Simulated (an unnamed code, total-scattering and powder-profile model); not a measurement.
# BeRu: G(r) from the structure

Space group P4/nmm (no. 129, origin choice 1), a = 2.7765 Å, c = 5.6456 Å.

```csv
site,atom,x,y,z
2c,Ru,1/2,0,0.1516
2c,Be,1/2,0,0.5936
```

The structure is made up (other elements in a known structure type) and was relaxed with DFT (PBE) in that symmetry; it need not be stable.

G(r) = 4πr[ρ(r) − ρ₀] is calculated in real space: each pair gives a Gaussian of variance (Ui + Uj)(1 − δ₂/r² + Qbroad²r²) and weight bi bj/⟨b⟩², damped by exp(−(Qdamp r)²/2) and cut at Qmax. Settings: X-ray weights (bi = Z), Uiso Ru 0.0063, Be 0.0116 Å², Qmax 25 Å⁻¹, Qdamp 0.04 Å⁻¹, Qbroad 0.01 Å⁻¹, δ₂ 2 Å², r up to 10.0 Å.

Q: Where are the maxima of G(r), and which pairs make the first ones?

| maximum (Å) | G (Å⁻²) | heaviest pairs near it |
| --- | --- | --- |
| 2.66 | 11.4 | Ru–Ru 2.605 to 2.776 Å, 8 per Ru on average; Ru–Be 2.434 Å, 4 per Ru on average |
| 3.92 | 2.4 | Ru–Ru 3.926 Å, 4 per Ru on average |

Weights bi bj/⟨b⟩² an atom pair: Ru–Ru 3.36, Ru–Be 0.31, Be–Be 0.03.

Further pairs under 3.3 Å, not among the heaviest above: Be–Be 2.230 Å, 4 per Be; Ru–Be 2.495 Å, 1 per Ru; Be–Be 2.776 Å, 4 per Be; Ru–Be 3.150 Å, 1 per Ru.

Maxima of clear prominence from the shortest distance on, r in Å (G in Å⁻²): 2.66 (11.4), 3.92 (2.4), 4.70 (8.0), 5.61 (-0.2), 6.22 (11.4), 6.91 (1.2), 7.24 (1.2), 8.35 (12.0).

r (Å), G (Å⁻²) and a bar:
```
     0.90      -1.05 #########
     1.00      -1.14 #########
     1.20      -1.39 #########
     1.30      -1.48 #########
     1.40      -1.64 ########
     1.60      -1.86 ########
     1.70      -1.96 ########
     1.80      -2.05 ########
     2.00      -2.24 #######
     2.10      -2.40 #######
     2.20      -2.23 #######
     2.40       0.27 ############
     2.50       5.26 ####################
     2.60      10.41 #############################
     2.70      11.14 ##############################
     2.90       1.41 #############
     3.00      -2.73 ######
     3.10      -3.14 ######
     3.30      -3.67 #####
     3.40      -3.75 #####
     3.50      -3.91 ####
     3.70      -2.65 #######
     3.80      -0.26 ###########
     3.90       2.30 ###############
     4.10      -2.17 #######
     4.20      -2.66 #######
     4.30      -0.29 ###########
     4.50       1.86 ##############
     4.60       4.94 ###################
     4.70       7.95 ########################
     4.90      -2.54 #######
     5.00      -4.55 ###
     5.10      -5.09 ###
     5.30      -5.55 ##
     5.40      -4.32 ####
     5.50      -1.40 #########
     5.60      -0.18 ###########
     5.80       0.52 ############
     5.90       3.11 ################
     6.00       3.79 #################
     6.20      11.29 ##############################
     6.30       8.24 #########################
     6.40       0.14 ###########
     6.60      -5.92 #
     6.70      -4.27 ####
     6.80      -0.79 ##########
     7.00       0.14 ###########
     7.10      -0.53 ##########
     7.20       0.83 ############
     7.40      -2.92 ######
     7.50      -5.09 ###
     7.60      -4.87 ###
     7.80      -1.72 ########
     7.90       1.20 #############
     8.00       1.77 ##############
     8.20       6.24 ######################
     8.30      11.08 ##############################
     8.40      11.04 ##############################
     8.50       5.25 ####################
     8.70      -1.28 #########
     8.80      -1.97 ########
     8.90      -1.95 ########
     9.10      -3.70 #####
     9.20      -5.87 #
     9.30      -6.59 
     9.50      -6.16 #
     9.60      -4.54 ###
     9.70      -2.60 #######
     9.90       3.49 #################
    10.00       7.22 #######################
```

Measured cost: 9.3 s on 4 threads of Arm Neoverse V2, shared host (unnamed code, cell relaxation, PBE, BeRu, 4 atoms, k-mesh 11×11×4, cutoff 420 eV).

[Logs are printed without paths, hosts, clocks, repeated set-up lines and the standing remarks that a program may print on its own settings, such as how far it seeks lower states.]

[A formula made up here can match a known compound.]
